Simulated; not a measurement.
# A thicker film of MgSe (001) from two thinner ones

In a field along its normal an insulating film takes a dipole p. Written as a length, p/(ε₀AE), it should grow by 1 − 1/ε for each ångström added.

How it was computed: unnamed code, plane waves with PAW datasets (the program's set soft_2), PBEsol; rocksalt films relaxed at a bulk in-plane lattice constant near the measured one, then held in weak fields of both signs with a dipole correction (A is the cell's area, E the outer field).

```
    run  distance between the outer atoms (Å)  p/(ε₀AE) (Å)
3 units                                 5.592         7.555
5 units                                11.079        12.173
8 units                                19.257             ?
```

Q: Estimate the withheld value from the rows shown.

Two rows fix a line: slope = (12.173 − 7.555) / (11.079 − 5.592) = 0.8416, intercept 2.8488. That slope means ε = 1/(1 − 0.8416) = 6.31. At 19.257 it gives 0.8416 × 19.257 + 2.8488 = 19.055 Å, beyond the rows fitted. Rounding of the rows alone allows about ±0.004 Å there; two rows can't show whether the line holds.

The run itself gives 19.116 Å: a miss of +0.061 Å, or 0.3 % of the value. The length is met to within 1 %, though ε is more sensitive than the length: the two thickest films give ε = 6.62.

Caveats: This is the electronic response alone. A unit is one step of the cut along the normal (a plane, a pair of planes or a cell), and the layers relax along it, away from their bulk spacing where the functional's lattice constant differs from the one held.

Measured cost of this study's runs, whether or not they are used above (PBEsol, MgSe, k-mesh 8×8×1, cutoff 420 eV), all on 4 threads of Arm Neoverse N1, shared host:

| run | atoms | runs | wall time |
| --- | --- | --- | --- |
| relaxation of atoms | 6 | 3 | 41 to 69 s each |
| SCF | 6 | 2 | 17 s each |
| relaxation of atoms | 10 | 3 | 69 s to 2.2 min each |
| SCF | 10 | 2 | 36 to 37 s each |
| relaxation of atoms and DOS | 16 | 1 | 6.1 min |
| SCF | 16 | 2 | 95 s each |
| relaxation of atoms | 16 | 2 | 2.9 min each |

[Logs are printed without paths, hosts, clocks, repeated set-up lines and the standing remarks that a program may print on its own settings, such as how far it seeks lower states.]
